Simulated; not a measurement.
# blue phosphorene under honeycomb GaN, AB: gap against applied field, fitted and tested on a withheld row

System: blue phosphorene under honeycomb GaN, AB, 2 P, 1 N and 1 Ga in the cell. Cell as run: a = 3.170, b = 3.170, c = 21.778 Å, angles 90.0, 90.0, 120.0°, 4 atoms. From the study “Stack of blue phosphorene under honeycomb GaN, shifted by a third of the diagonal in a perpendicular field”.

Method: plane-wave DFT, RPBE-D3(BJ), built-in PAW; response to a field along the normal, atoms held. Semilocal functionals give gaps that are too small, and excitons are not included. Spin-orbit coupling is left out. RPBE with D3(BJ) overbinds, and the relaxed cell is some per cent too small.

The smaller of the gaps on the path and on the k-mesh, counted as 0 under 0.03 eV.

Results; the value marked ? is withheld:

| applied field (V/Å) | gap (eV) |
| --- | --- |
| -0.25 | 1.4030 |
| -0.03 | 1.3877 |
| 0 | 1.3857 |
| 0.03 | 1.3836 |
| 0.15 | ? |
| 0.25 | 1.3683 |

**Question.** Fit the rows given and predict the gap at applied field = 0.15 V/Å.

**Law.** A field shifts band edges to first order where they sit on different layers and to second order through mixing, so the gap is fitted as a parabola in the field. In symbols, E_g = c0 + c1 F + c2 F², with gap in eV.

**Fit.** Least squares on 5 rows gives c0 = 1.38567, c1 = -0.069385 and c2 = -2.7574e-4.

| applied field (V/Å) | computed | fit | computed − fit |
| --- | --- | --- | --- |
| -0.25 | 1.4030 | 1.40300 | 0.00000 |
| -0.03 | 1.3877 | 1.38775 | -0.00005 |
| 0 | 1.3857 | 1.38567 | 0.00003 |
| 0.03 | 1.3836 | 1.38359 | 0.00001 |
| 0.25 | 1.3683 | 1.36831 | -0.00001 |

The linear term is -0.0694 eV per V/Å and the quadratic one -2.8e-4 eV per (V/Å)².

**Prediction.** At applied field = 0.15 V/Å the law predicts 1.37526 eV. The computed value is 1.3753 eV, within one unit of its last digit of the prediction. The row lies between fitted rows, so this is an interpolation. The miss is of the size of the rounding of the printed values.

Wall times in the study that this comes from, which may hold more runs than are used here (RPBE-D3(BJ), GaP2N, 4 atoms, k-mesh 18×18×1, cutoff 420 eV), all on 2 threads of Arm Neoverse N1, shared host:

| run | runs | wall time |
| --- | --- | --- |
| SCF, bands and DOS | 2 | 69 to 72 s each |
| SCF and bands | 4 | 31 to 33 s each |

[Hosts, paths, dates, database ids (printed as entryN), source tags and the programs' standing remarks are cut or masked in the printed files.]

[Maps of the electrostatic potential energy from the program leave out the sawtooth potential of an applied field or a dipole correction, so their vacuum need not be flat; planar profiles and work functions include it.]
